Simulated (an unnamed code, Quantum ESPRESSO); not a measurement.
# From contact to tunnelling: vacuum gaps between two Ag(100) faces, part 3 of 4

Wanted: T at the Fermi level along a series, and its decay constant, for vacuum gaps between two Ag(100) faces.

Quantum ESPRESSO 7.5; plane-wave DFT, PBE, GBRV ultrasoft pseudopotentials; cross-check by the unnamed code with PAW datasets.

So far. Step 2 (Ground state, 3.5 Å): The run needed 11 iterations to bring the estimated error under 1e-07 Ry; the largest force on any atom, held or free, is 0.29 eV/Å.

### 4. Cross-check with the unnamed code, 3.5 Å

As a check, the same structure is run in the unnamed code.

Level of this step: plane-wave DFT, PBE, unnamed-code PAW (unnamed code).

Contents of input.yaml:

```yaml
crystal:
  lattice:
    - [2.9344931419, 0.0, 0.0]
    - [0.0, 2.9344931419, 0.0]
    - [0.0, 0.0, 34.625]
  atoms:
    - { symbol: Ag, position: [0.0, 0.0, 0.0] }
    - { symbol: Ag, position: [0.5, 0.5, 0.0599277978] }
    - { symbol: Ag, position: [0.0, 0.0, 0.1198555957] }
    - { symbol: Ag, position: [0.5, 0.5, 0.1797833935] }
    - { symbol: Ag, position: [0.0, 0.0, 0.2397111913] }
    - { symbol: Ag, position: [0.5, 0.5, 0.2996389892] }
    - { symbol: Ag, position: [0.0, 0.0, 0.359566787] }
    - { symbol: Ag, position: [0.5, 0.5, 0.4194945848] }
    - { symbol: Ag, position: [0.0, 0.0, 0.5205776173] }
    - { symbol: Ag, position: [0.5, 0.5, 0.5805054152] }
    - { symbol: Ag, position: [0.0, 0.0, 0.640433213] }
    - { symbol: Ag, position: [0.5, 0.5, 0.7003610108] }
    - { symbol: Ag, position: [0.0, 0.0, 0.7602888087] }
    - { symbol: Ag, position: [0.5, 0.5, 0.8202166065] }
    - { symbol: Ag, position: [0.0, 0.0, 0.8801444043] }
    - { symbol: Ag, position: [0.5, 0.5, 0.9400722022] }
kpoints:
  mp_grid: { grid: [8, 8, 1] }
hamiltonian:
  xc: pbe
scf:
  occupations: { method: fermi_dirac, width: 0.1 }
  convergence: { dr2_threshold: 1.0e-08 }
output:
  transmission: { leads: [[0, 2]], e_range: [-0.4, 0.4], de: 0.4, kmesh: [8, 8] }
  write_potential: true
  write_density: true
  volumetric_format: npy
  elf: true
```

Run with:

```sh
> dft run input.yaml --threads 8 --pin off --max-ram 16384MiB --backend cpu --events-out ev --progress --plain --runs-dir out
```

Numbers of over 12 decimals in the logs are rounded to 6 here.

Log:

```text
Engine: dft, aarch64-unknown-linux-gnu
Pseudopotentials: kind: paw
Pseudopotential: Ag, paw, valence charge 19, recommended cutoff 420 eV (normal), Ag.paw
Functional definition: PBE
  parameter kappa = 0.804
  parameter beta = 0.066725
  exchange = pbe_x(kappa = kappa, mu = beta*pi^2/3)
  correlation = pbe_c(beta = beta)
Crystal: 16 atoms, lattice volume = 298.165 Å³
Basis set: ecut = 420 eV, 5727 PW (Γ)
Bands: 183, of which v1, the nominal top of the filled ones, is band 152 counted from 1 (151 counted from 0)
Symmetry: 16 space group operations
Space group: P4/nmm (ITA 129), of the structure as read, at distance tolerance 6.7e-5 Å
k-points: 15 of 64
Non-local potential: Ag, projectors of the file, l = 0: 3, l = 1: 2, l = 2: 2, l = 3: 1
PAW form: soft (Blöchl's): semilocal exchange-correlation on the pseudo side does not see the compensation charge
PAW one-centre angular grid: Ag, 590 points (default); XC on 64 Gauss nodes
Initial density: superposition of atomic densities (neutral atoms: chi_scale 0, normalization atom), corrected by the library's trained network
Initial wavefunctions: pseudopotential atomic-orbital guess
Functional: x = pbe(κ = 0.804, μ = 0.219515), c = pbe(β = 0.066725)
SCF iter   1: F=—  HF=-121448.166868 eV  |F-HF|=—  |Δ(HF+E_count)|=         —  Δρ=1.02e-3  dr2=1.09e-2  ethr=1.77e-3  ⟨swp⟩=4.3  Hψ=8124  notcnv=0  defer=135
preconditioner: auto → LDOS  [metal: Δε(μ)=0.138 eV  Ē_g=10.444 eV  σ=0.100 eV  W_gap=0.31  n_scr=106 (ndim 8)  ℏωp=28.5 eV  f_vac=0.029  D(μ)=4.15/eV (n_scr^D=16)  β→1.0]
SCF iter   2: F=—  HF=-121448.173763 eV  |F-HF|=—  |Δ(HF+E_count)|=   6.89e-3  Δρ=6.70e-4  dr2=2.31e-3  ethr=3.58e-6  ⟨swp⟩=2.1  Hψ=4507  notcnv=0  defer=175
SCF iter   3: F=—  HF=-121448.173410 eV  |F-HF|=—  |Δ(HF+E_count)|=   3.53e-4  Δρ=3.14e-4  dr2=3.40e-4  ethr=7.59e-7  ⟨swp⟩=2.0  Hψ=4752  notcnv=0  defer=175
SCF iter   4: F=—  HF=-121448.173322 eV  |F-HF|=—  |Δ(HF+E_count)|=   8.73e-5  Δρ=5.20e-5  dr2=1.35e-5  ethr=1.12e-7  ⟨swp⟩=2.0  Hψ=4309  notcnv=0  defer=175
SCF iter   5: F=—  HF=-121448.173109 eV  |F-HF|=—  |Δ(HF+E_count)|=   2.13e-4  Δρ=1.46e-5  dr2=6.24e-7  ethr=4.44e-9  ⟨swp⟩=2.1  Hψ=3730  notcnv=0  defer=175
SCF iter   6: F=—  HF=-121448.173109 eV  |F-HF|=—  |Δ(HF+E_count)|=   2.55e-7  Δρ=4.06e-6  dr2=5.47e-8  ethr=2.05e-10  ⟨swp⟩=2.0  Hψ=3895  notcnv=0  defer=175
SCF iter   7: F=-121448.173109 eV  HF=-121448.173109 eV  |F-HF|=7.28e-10  |Δ(HF+E_count)|=   1.30e-8  Δρ=1.41e-6  dr2=5.70e-9  ethr=3.29e-12  ⟨swp⟩=9.5  Hψ=10814  notcnv=0
SCF 1 converged in 7 iterations: F = -121448.173109 eV  dr2 = 5.70e-9
  greatest PAW one-centre occupation: 1.000 electrons in one spin orbital (limit 2), on the Ag atom at site 10 (counted from 0), in its partial waves of l = 0
transmission: 72 of 660 steps passed
transmission: 132 of 660 steps passed
[...]
transmission: 660 of 660 steps passed
SCF converged after 7 iterations
Free energy (F): -121448.173109 eV
Harris-Foulkes:  -121448.173109 eV  (|F-HF|=7.28e-10)
Internal energy: -121448.028943 eV  (E = F + TS)
E sigma→0 (E₀):  -121448.101026 eV
Entropy (-TS):   -0.144166 eV (-9.010 meV/atom)
Fermi energy:    15.446468 eV
--- Per-component energies (eV) ---
  E_band       = -4266.549722
  E_kinetic    = 8430.635127
  E_local      = -46510.347092  (includes V_loc(G=0)·N_el)
  E_nonlocal   = 1282.488408
  E_hartree    = 21435.202116
  E_xc         = -2953.299164
  E_vxc        = -3751.930977  (∫ρ·V_xc dr)
  E_paw        = -62434.250029  (= ΣΔE_a)
  E_vpaw       = -6587.796774  (= ΣTr[D̂ρ^β])
  E_aug_tail   = 0.005236  (compensation charges beyond the density's cutoff)
  E_ewald      = -40698.463545
  E_smearing   = -0.144166  (= −TS)
  E_closure    = -0.000000  (closes the sum)
  Σ components = -121448.173109   (vs F -121448.173109, Δ=0.00e0)
--- Band table (eV; the first three rows and the last of 15) ---
  k-point 0: bands = [... 148 lower, 12.6008, 12.6754, 12.6754, 12.7304, 12.7304, 12.7593, 13.0087, 14.2462, ... 27 higher]
  k-point 1: bands = [... 148 lower, 12.5729, 12.6052, 12.6482, 12.6681, 12.6780, 13.4432, 13.6617, 14.8919, ... 27 higher]
  k-point 2: bands = [... 148 lower, 12.5815, 12.6005, 12.6023, 13.1469, 13.4104, 14.4656, 14.7461, 16.0876, ... 27 higher]
  k-point 14: bands = [... 148 lower, 17.7871, 17.7871, 18.3648, 18.3648, 18.7774, 18.7774, 19.5701, 19.5701, ... 27 higher]
--- Transmission ---
  basis      : 69 plane waves across, 44 finite elements along
  points     : 15, standing for a mesh of 8 x 8
  energies   : 3 from -0.400000 to 0.400000 eV about the Fermi level, 0.400000 eV apart; the leads are filled to 0.000000 eV, and channels, transmission and decay are at 0.000000 eV
  crystal 0  : Ag2, at the sites [0, 2], period 4.1500 Å, over 33.20 Å; its Hamiltonian steps by up to 9.6 meV
    offset         : up to 0.0000 Å between an atom of the period and one for which it stands
    channels       : 8.906250e-1 a spin
    conductance    : none, the energies end too early or step too widely for 300 K: set another output.transmission.e_range or a lower de, or, where they end at an eighth of basis.ecutwfc, a higher one
    slowest decay  : 0.1954 /Å at (0.5000, 0.2500)
  junction   : crystal 0 to crystal 0, -0.34 to 30.14 Å
    transmission   : 4.618944e-1 a spin
    conductance    : none, the energies end too early or step too widely for 300 K: set another output.transmission.e_range or a lower de, or, where they end at an eighth of basis.ecutwfc, a higher one
```

Run time: 9.1 s. Hardware: 8 threads of Arm Neoverse V2, shared host; peak memory 2.1 GiB; 62 s of CPU time.

This step gave:

* free energy: -121448.1731 eV
* energy at zero smearing: -121448.1010 eV
* smearing term TS: 0.1442 eV
* Fermi energy: 15.45 eV
* symmetry operations: 16
* step of the lead's Hamiltonian over a period: 9.6 meV

Per spin; mean over the k mesh across the current. Transmission, zone mean against energy, zero at the Fermi level:

| energy (eV) | transmission, zone mean |
| --- | --- |
| -0.400 | 0.420 |
| 0.000 | 0.462 |
| 0.400 | 0.504 |

Per spin; mean over the k mesh across the current. Open channels, zone mean against energy, zero at the Fermi level:

| energy (eV) | open channels, zone mean |
| --- | --- |
| -0.400 | 0.828 |
| 0.000 | 0.891 |
| 0.400 | 1.02 |

Electrostatic potential energy in the ca plane at fractional y = 0.000, with atoms of Ag within 0.2 Å of it. With pseudopotentials it is smooth inside the atoms' cores, unlike the true potential.

Ten even steps from '0' (-24 eV) to '9' (20 eV), each cell a mean:
```
69999973001589999999984000489999851002799999
89999985324799999999986323689999974235899999
99999998777999999999998777899999998778999999
99999999999999999999999999999999999999999999
99999999888999999999999888999999998889999999
89999997546899999999997545799999986457899999
79999984102689999999985101589999962013799999
69999972000489999999973000379999841002699999
```
Columns run along c (16.0 Å, from fractional 0.27 to 0.73 of the cell; values clipped at the 3rd and 97th percentile), rows up along a (2.9 Å). Atoms in or near the plane, at fractional coordinates: Ag at (0.36, 0.00), Ag at (0.52, 0.00), Ag at (0.64, 0.00).

ELF in the ca plane at fractional y = 0.000, with atoms of Ag within 0.2 Å of it. It is the smooth field of the valence electrons, not physical close to the nuclei.

Ten even steps from '0' (0.08) to '9' (0.83), each cell a mean:
```
21111125786311100000014787411001136885211111
11111113554211100000012454211111124553111111
11111111221111100000001221111111111221111111
11111111111111110000000111111111111111111111
11111111111111110000001111111111111111111111
11111112343111100000012343111111112432111111
21111114675311100000014676311111125764111111
31111125897411100000025898421001147996211111
```
Columns run along c (16.0 Å, from fractional 0.27 to 0.73 of the cell), rows up along a (2.9 Å). Atoms in or near the plane, at fractional coordinates: Ag at (0.36, 0.00), Ag at (0.52, 0.00), Ag at (0.64, 0.00).

The unnamed code finds T = 0.462 against pwcond's 0.462.

### 5. SCF with pw.x, 4.5 Å

Level of this step: plane-wave DFT, PBE, GBRV ultrasoft pseudopotentials (Quantum ESPRESSO 7.5).

Contents of j1.scf.in:

```
&control
  prefix = 'j1.scf'
  outdir = './out'
  pseudo_dir = './pseudo'
  calculation = 'scf'
  tprnfor = .true.
/
&system
  ibrav = 0
  nat = 16
  ntyp = 1
  ecutwfc = 40
  ecutrho = 200
  occupations = 'smearing'
  smearing = 'mv'
  degauss = 0.01
/
&electrons
  conv_thr = 1e-07
  mixing_beta = 0.25
  electron_maxstep = 120
  mixing_mode = 'local-TF'
/
ATOMIC_SPECIES
  Ag  107.8682  ag_pbe_v1.4.uspp.F.UPF
CELL_PARAMETERS angstrom
  2.93449314192417 0.00000000000000 0.00000000000000
  0.00000000000000 2.93449314192417 0.00000000000000
  0.00000000000000 0.00000000000000 35.62500000000000
ATOMIC_POSITIONS crystal
  Ag  0.000000000000 0.000000000000 0.000000000000
  Ag  0.500000000000 0.500000000000 0.058245614035
  Ag  0.000000000000 0.000000000000 0.116491228070
  Ag  0.500000000000 0.500000000000 0.174736842105
  Ag  0.000000000000 0.000000000000 0.232982456140
  Ag  0.500000000000 0.500000000000 0.291228070175
  Ag  0.000000000000 0.000000000000 0.349473684211
  Ag  0.500000000000 0.500000000000 0.407719298246
  Ag  0.000000000000 0.000000000000 0.534035087719
  Ag  0.500000000000 0.500000000000 0.592280701754
  Ag  0.000000000000 0.000000000000 0.650526315789
  Ag  0.500000000000 0.500000000000 0.708771929825
  Ag  0.000000000000 0.000000000000 0.767017543860
  Ag  0.500000000000 0.500000000000 0.825263157895
  Ag  0.000000000000 0.000000000000 0.883508771930
  Ag  0.500000000000 0.500000000000 0.941754385965
K_POINTS automatic
  8 8 1 0 0 0
```

Run with:

```sh
> OMP_NUM_THREADS=1 mpirun -n 8 pw.x -nk 4 -in j1.scf.in > j1.scf.out
```

Log:

```text
[banner, memory and clock lines left out]
Program PWSCF v.7.5 starts
[...]
Message from routine setup:
[...]
number of electrons       =       304.00
     number of Kohn-Sham states=          182
     kinetic-energy cutoff     =      40.0000  Ry
     charge density cutoff     =     200.0000  Ry
[...]
number of k points=    15  Marzari-Vanderbilt smearing, width (Ry)=  0.0100
[...]
Dense  grid:    99055 G-vectors     FFT dimensions: (  25,  25, 320)
[...]
Starting wfcs are  208 randomized atomic wfcs
[...]
estimated scf accuracy    <      22.06947761 Ry
[...]
estimated scf accuracy    <       9.35935264 Ry
[...]
estimated scf accuracy    <       0.14056147 Ry
[...]
estimated scf accuracy    <       0.03299287 Ry
[...]
estimated scf accuracy    <       0.00187909 Ry
[...]
estimated scf accuracy    <       0.00058941 Ry
[...]
estimated scf accuracy    <       0.00008024 Ry
[...]
estimated scf accuracy    <       0.00002780 Ry
[...]
estimated scf accuracy    <       0.00000263 Ry
[...]
estimated scf accuracy    <       0.00000521 Ry
[...]
estimated scf accuracy    <       0.00000041 Ry
[...]
the Fermi energy is    14.8857 ev
!    total energy              =   -4729.87073769 Ry
     estimated scf accuracy    <       0.00000003 Ry
     smearing contrib. (-TS)   =       0.00102045 Ry
     internal energy E=F+TS    =   -4729.87175814 Ry
[...]
one-electron contribution =   -4119.43067614 Ry
     hartree contribution      =    2190.39125157 Ry
     xc contribution           =    -463.47216038 Ry
     ewald contribution        =   -2337.36017319 Ry
     convergence has been achieved in  12 iterations
[...]
Total force =     0.005284     Total SCF correction =     0.001318
[...]
```

This step gave:

* free energy: -64353.1698 eV
* Fermi energy: 14.89 eV

### 6. The open system, 4.5 Å

Contents of j1.cond.in:

```
&inputcond
  outdir = './out'
  prefixt = 'j1.scf'
  tran_file = 'j1.cond.dat'
  bdl = 2.8284271247
  bds = 12.1400863035
  ikind = 1
  ewind = 4.0
  epsproj = 1e-05
  nz1 = 7
  energy0 = 0.4
  denergy = -0.4
/
15
  0.00000000 0.00000000 0.01562500
  0.00000000 0.12500000 0.06250000
  0.00000000 0.25000000 0.06250000
  0.00000000 0.37500000 0.06250000
  0.00000000 0.50000000 0.03125000
  0.12500000 0.12500000 0.06250000
  0.12500000 0.25000000 0.12500000
  0.12500000 0.37500000 0.12500000
  0.12500000 0.50000000 0.06250000
  0.25000000 0.25000000 0.06250000
  0.25000000 0.37500000 0.12500000
  0.25000000 0.50000000 0.06250000
  0.37500000 0.37500000 0.06250000
  0.37500000 0.50000000 0.06250000
  0.50000000 0.50000000 0.01562500
3
```

Run with:

```sh
> OMP_NUM_THREADS=1 mpirun -n 8 pwcond.x -in j1.cond.in > j1.cond.out
```

Log:

```text
[banner, memory and clock lines left out]
Program PWCOND v.7.5 starts
[citation notice left out]

[...]
./out/j1.scf.save/

     IMPORTANT: XC functional enforced from input :
     Exchange-correlation= PBE
                           (   1   4   3   4   0   0   0)
     Any further DFT definition will be discarded
     Please, verify this is what you really want

     Reading collected, re-writing distributed wavefunctions

===== INPUT FILE containing all the regions =====

     GEOMETRY:

     lattice parameter (alat)  =       5.5454  a.u.
[...]
Nchannels of the left tip =            0
 Right moving states:
   k1(2pi/a)   k2(2pi/a)   E-Ef (eV)
 Left moving states:
   k1(2pi/a)   k2(2pi/a)   E-Ef (eV)

 to transmit
          E-Ef(ev), T =    0.0000000   0.0000000
---  E-Ef =   -0.4000000  k =    0.5000000   0.5000000
---  ie =          3  ik =         15
 Nchannels of the left tip =            0
 Right moving states:
   k1(2pi/a)   k2(2pi/a)   E-Ef (eV)
 Left moving states:
   k1(2pi/a)   k2(2pi/a)   E-Ef (eV)

 to transmit
          E-Ef(ev), T =   -0.4000000   0.0000000
   T_tot     0.40000      0.35978E+00
   T_tot     0.00000      0.28869E+00
   T_tot    -0.40000      0.22775E+00

[...]
```

Numbers from this step:

```
transmission at the Fermi level, one spin : 0.1443
conductance                               : 0.1443 G₀
```

Per spin; mean over the k mesh across the current. The transmission, zone mean by energy, zero at the Fermi level:

| energy (eV) | transmission, zone mean |
| --- | --- |
| -0.400 | 0.114 |
| 0.000 | 0.144 |
| 0.400 | 0.180 |

T goes from 0.462 to 0.144, a factor of 3.2.

### 7. The same in the unnamed code, 4.5 Å

Level of this step: plane-wave DFT, PBE, unnamed-code PAW (unnamed code).

Contents of input.yaml:

```yaml
crystal:
  lattice:
    - [2.9344931419, 0.0, 0.0]
    - [0.0, 2.9344931419, 0.0]
    - [0.0, 0.0, 35.625]
  atoms:
    - { symbol: Ag, position: [0.0, 0.0, 0.0] }
    - { symbol: Ag, position: [0.5, 0.5, 0.058245614] }
    - { symbol: Ag, position: [0.0, 0.0, 0.1164912281] }
    - { symbol: Ag, position: [0.5, 0.5, 0.1747368421] }
    - { symbol: Ag, position: [0.0, 0.0, 0.2329824561] }
    - { symbol: Ag, position: [0.5, 0.5, 0.2912280702] }
    - { symbol: Ag, position: [0.0, 0.0, 0.3494736842] }
    - { symbol: Ag, position: [0.5, 0.5, 0.4077192982] }
    - { symbol: Ag, position: [0.0, 0.0, 0.5340350877] }
    - { symbol: Ag, position: [0.5, 0.5, 0.5922807018] }
    - { symbol: Ag, position: [0.0, 0.0, 0.6505263158] }
    - { symbol: Ag, position: [0.5, 0.5, 0.7087719298] }
    - { symbol: Ag, position: [0.0, 0.0, 0.7670175439] }
    - { symbol: Ag, position: [0.5, 0.5, 0.8252631579] }
    - { symbol: Ag, position: [0.0, 0.0, 0.8835087719] }
    - { symbol: Ag, position: [0.5, 0.5, 0.941754386] }
kpoints:
  mp_grid: { grid: [8, 8, 1] }
hamiltonian:
  xc: pbe
scf:
  occupations: { method: fermi_dirac, width: 0.1 }
  convergence: { dr2_threshold: 1.0e-08 }
output:
  transmission: { leads: [[0, 2]], e_range: [-0.4, 0.4], de: 0.4, kmesh: [8, 8] }
  write_potential: true
  write_density: true
  volumetric_format: npy
```

Run with:

```sh
> dft run input.yaml --threads 8 --pin off --max-ram 16384MiB --backend cpu --events-out ev --progress --plain --runs-dir out
```

Log:

```text
[...]
Crystal: 16 atoms, lattice volume = 306.776 Å³
Basis set: ecut = 420 eV, 5891 PW (Γ)
Bands: 183, of which v1, the nominal top of the filled ones, is band 152 counted from 1 (151 counted from 0)
Symmetry: 16 space group operations
[...]
k-points: 15 of 64
[...]
k-point 14: bands = [... 148 lower, 17.2751, 17.2751, 17.7762, 17.7762, 18.2926, 18.2926, 18.9576, 18.9576, ... 27 higher]
--- Transmission ---
  basis      : 69 plane waves across, 45 finite elements along
  points     : 15, standing for a mesh of 8 x 8
[...]
channels       : 8.906250e-1 a spin
[...]
slowest decay  : 0.1921 /Å at (0.5000, 0.2500)
  junction   : crystal 0 to crystal 0, -0.34 to 31.14 Å
    transmission   : 1.474453e-1 a spin
[...]
[key lines of the parts left out:]
SCF converged after 8 iterations
Free energy (F): -121447.976716 eV
Fermi energy:    14.908986 eV
```

Run time: 9 s. Hardware: 8 threads; peak memory 2.1 GiB; 64 s of CPU time.

Read from the output:

```
free energy                                  : -121447.9767 eV
energy at zero smearing                      : -121447.9009 eV
smearing term TS                             : 0.1516 eV
Fermi energy                                 : 14.91 eV
transmission at the Fermi level, one spin    : 0.1474
step of the lead's Hamiltonian over a period : 10.9 meV
```

Per spin; mean over the k mesh across the current. Transmission, zone mean against energy, zero at the Fermi level:

| energy (eV) | transmission, zone mean |
| --- | --- |
| -0.400 | 0.117 |
| 0.000 | 0.147 |
| 0.400 | 0.184 |

The unnamed code finds T = 0.147 against pwcond's 0.144.

(Continued in part 4 of 4.)

[Logs are printed without paths, hosts, clocks, repeated set-up lines and the standing remarks that a program may print on its own settings, such as how far it seeks lower states.]

[Hosts, paths, dates, database ids (printed as entryN), source tags and the programs' standing remarks are cut or masked in the printed files.]

[Maps of the electrostatic potential energy from the unnamed code leave out the sawtooth potential of an applied field or a dipole correction, so their vacuum need not be flat; planar profiles and work functions include it.]
